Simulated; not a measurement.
# Sr2MoO4 in the K2NiF4 structure: Coulomb interactions for a low-energy model, part 2 of 2

Aim: the screened on-site interactions of Mo in Sr2MoO4 in the K2NiF4 structure, for one or more choices of the target bands.

LDA, without spin polarisation; plane waves, no spin–orbit coupling.

So far. Step 3 (Target: t2g, bands v1 to c2 (loose bound)): On average 67 % of these bands' weight lies on the d shell and 24 % on ligand p.

## 4. Target: t2g, bands v1 to c2 (sum over bands, screening cutoff 136 eV, 60 empty bands)

Three bands of the xy, yz and zx orbitals make a small model; the other d bands and the ligand bands still screen. The screening is summed over a limited number of empty bands, which is cheaper and leaves a tail out.

File input.yaml:

```yaml
crystal:
  lattice:
    - [-1.989247623, 1.989247623, 6.402884705]
    - [1.989247623, -1.989247623, 6.402884705]
    - [1.989247623, 1.989247623, -6.402884705]
  atoms:
    - { symbol: Sr, position: [0.35277782, 0.35277782, 0.0] }
    - { symbol: Sr, position: [0.64722218, 0.64722218, 0.0] }
    - { symbol: Mo, position: [0.0, 0.0, 0.0] }
    - { symbol: O, position: [0.0, 0.5, 0.5] }
    - { symbol: O, position: [0.5, 0.0, 0.5] }
    - { symbol: O, position: [0.162742691, 0.162742691, 0.0] }
    - { symbol: O, position: [0.837257309, 0.837257309, 0.0] }
kpoints:
  mp_grid: { grid: [7, 7, 7] }
hamiltonian:
  xc: lda
scf:
  occupations: { method: fermi_dirac, width: 0.1 }
  n_extra_bands: 16
output:
  eigenvalues: true
  crpa:
    kmesh: [7, 7, 7]
    target_bands: [v1, c2]
    projections: [{ species: Mo, l: d, orbitals: [dxz, dyz, dxy] }]
    accuracy: sum_over_states
    n_empty_bands: 60
    ecut_chi: 136
magnetization:
  spin_polarized: false
```

Launch:

```sh
$ dft run input.yaml --threads 4 --pin off --max-ram 8192MiB --backend cpu --events-out ev --progress --plain --runs-dir out
```

Numbers of over 12 decimals in the logs are rounded to 6 here.

The program printed:

```text
[...]
Crystal: 7 atoms, lattice volume = 101.348 Å³
Basis set: ecut = 420 eV, 1977 PW (Γ)
Bands: 45, of which v1, the nominal top of the filled ones, is band 29 counted from 1 (28 counted from 0)
Symmetry: 16 space group operations
[...]
k-points: 40 of 343
[...]
χ-basis size per q: N_G = 348..385
[...]
U and J over all bands: no bound (output.crpa.accuracy: sum_over_states); those below are of the sums over the bands read on the sphere of ecut_chi, with what the atoms add
[...]
Site 2, 4D, 3 of 5 d orbitals (Wannier functions 1, 2, 3; wannier90's mr 2, 3, 5):
      screened: U = 2.8107 eV, U' = 2.1841 eV, J = 0.2924 eV
      bare: V = 11.0044 eV, V' = 10.1463 eV, J = 0.3751 eV
[...]
[key lines of the parts left out:]
SCF converged after 8 iterations
Free energy (F): -13960.755595 eV
Fermi energy:    11.445072 eV
```

Wall time 11 min (4 threads of Arm Neoverse V1, shared host); peak memory 1.7 GiB; 41 min of CPU time.

On average 67 % of these bands' weight lies on the d shell and 24 % on ligand p.

crpa.toml:

```text
format = "dft-crpa/5"
scheme = "band"
gauge = "projected_orbitals"
pair_densities = "all_electron"
channels = "unpolarised"
target_bands = [29, 31] # 1-based inclusive; [v1, c2]
n_wann = 3
kmesh = [7, 7, 7]
coulomb_singularity = "probe_charge" # how the value at q + G = 0 is made
n_bands = 89 # of the sum over states
n_bands_solved = 94 # n_bands and the guard bands above it
multiplets_cut = [{ ik = 62, bands_in_whole_multiplets = 88, multiplet_ends_at = 90 }, { ik = 337, bands_in_whole_multiplets = 88, multiplet_ends_at = 90 }] # where n_bands ends inside a multiplet, whose members the sum reads at an even weight
ecut_chi_ev = 136.0 # of the sum over states
n_g_chi_min = 348 # of the sum over states
n_g_chi_max = 385 # of the sum over states
occupation_method = "tetrahedron_uncorrected" # the fill of the pass's bands
window_electrons = 1.9999999999999967
eps_inv_head = 0.21388241566439553 # over all bands where the run has bounds, under no bound itself
head_ev = 0.24644843640170422 # what the value at q + G = 0 adds to the screened u_ev, u_prime_ev and u_bar_ev
gauge_min_gram_eig = 0.5800741802454371
accuracy = "sum_over_states" # no bound

[[shells]]
site = 2 # counted from 0, as a deck's `site` is
l = "d"
label = "4D" # of the pseudo-atomic shell
wannier_functions = [1, 2, 3] # counted from 1, as the tensor files' indices are
mr = [2, 3, 5] # each function's real harmonic by wannier90's number, 1 to 2l+1, in the order of wannier_functions

[shells.screened]
u_ev = 2.8106676173277756
u_prime_ev = 2.18412425192184
j_ev = 0.29243091645356306

[shells.bare]
v_ev = 11.004423883570494
v_prime_ev = 10.146253297117118
j_ev = 0.37511961918751496
```

| shell | U (eV) | U′ (eV) | J (eV) | bare U (eV) | bare J (eV) |
| --- | --- | --- | --- | --- | --- |
| Mo3 d | 2.81 | 2.18 | 0.29 | 11.00 | 0.38 |

## 5. Target: tried as t2g, bands v1 to c2 (tighter bound)

This window is tried by its count of bands; whether the orbitals span it shows in the run. The bound on the screening is tightened.

input.yaml, as its differences from that of step 4:

```diff
@@ -26,5 +26,3 @@
     projections: [{ species: Mo, l: d, orbitals: [dxz, dyz, dxy] }]
-    accuracy: sum_over_states
-    n_empty_bands: 60
-    ecut_chi: 136
+    accuracy: medium
 magnetization:
```

The program printed:

```text
scf.n_extra_bands = 16 over 29 filled bands (N_el = 58.0): the run solves 45 bands
Engine: dft, aarch64-unknown-linux-gnu
Pseudopotentials: kind: paw
Pseudopotential: Sr, paw, valence charge 10, recommended cutoff 420 eV (normal), Sr.paw
Pseudopotential: Mo, paw, valence charge 14, recommended cutoff 420 eV (normal), Mo.paw
Pseudopotential: O, paw, valence charge 6, recommended cutoff 420 eV (normal), O.paw
Functional definition: SPW92
  exchange = slater_x
  correlation = pw_c
Crystal: 7 atoms, lattice volume = 101.348 Å³
[...]
SCF 1 converged in 8 iterations: F = -13960.755595 eV  dr2 = 8.41e-9
[...]
NSCF: frozen V_eff on 40 k-points
NSCF: frozen V_eff on 343 k-points
cRPA screening: q 1/343
cRPA screening: q 2/343
cRPA screening: q 6/343 (q-point 3)
cRPA screening: q 10/343 (q-point 4)
cRPA screening: q 14/343 (q-point 8)
cRPA screening: q 22/343 (q-point 9)
cRPA screening: q 38/343 (q-point 10)
cRPA screening: q 54/343 (q-point 11)
cRPA screening: q 62/343 (q-point 15)
cRPA screening: q 70/343 (q-point 16)
cRPA screening: q 86/343 (q-point 17)
```

Wall time 15 min (4 threads); peak memory 1.6 GiB.

The run was stopped unfinished when the time set aside for it ran out, so what it printed is not taken as a result.

## 6. Side by side

| target | settings | U(Mo) (eV) | J (eV) | U over bare U | CPU time |
| --- | --- | --- | --- | --- | --- |
| t2g | loose bound | 2.73 | 0.26 | 0.25 | 1.8 h |
| t2g | sum over bands, screening cutoff 136 eV, 60 empty bands | 2.81 | 0.29 | 0.26 | 41 min |

## 7. Results

| Item | Value |
| --- | --- |
| U(Mo), t2g | 2.73 eV |
| J(Mo), t2g | 0.265 eV |

For Mo in Sr2MoO4 in the K2NiF4 structure the t2g model has U = 2.73 eV and J = 0.26 eV. In the t2g model screening cuts U from 11.0 to 2.73 eV, while J keeps 71 % of its bare value, since exchange moves no net charge and is hard to screen. The plain sum over bands gives 2.81 eV, +3 % from the bounded value, at 0.39 times its CPU time. The open shell is treated without spin polarisation, as is usual for a model's starting point; a magnetic state would screen otherwise. The values are static and belong to projected orbitals on a coarse mesh, with which they are not converged; they are not the U of linear response. The cell was built from a prototype and relaxed; a distortion that needs a larger cell, or another structure that the compound may prefer, is not captured.

[Logs and program files are shortened in this print: banners, set-up blocks, solver, clock and traceback lines can be left out without a mark of their own.]

[Logs are printed without paths, hosts, clocks, repeated set-up lines and the standing remarks that a program may print on its own settings, such as how far it seeks lower states.]

[Hosts, paths, dates, database ids (printed as entryN), source tags and the programs' standing remarks are cut or masked in the printed files.]

[Where a cell is said to come from a database of computed structures, the database is the Materials Project.]
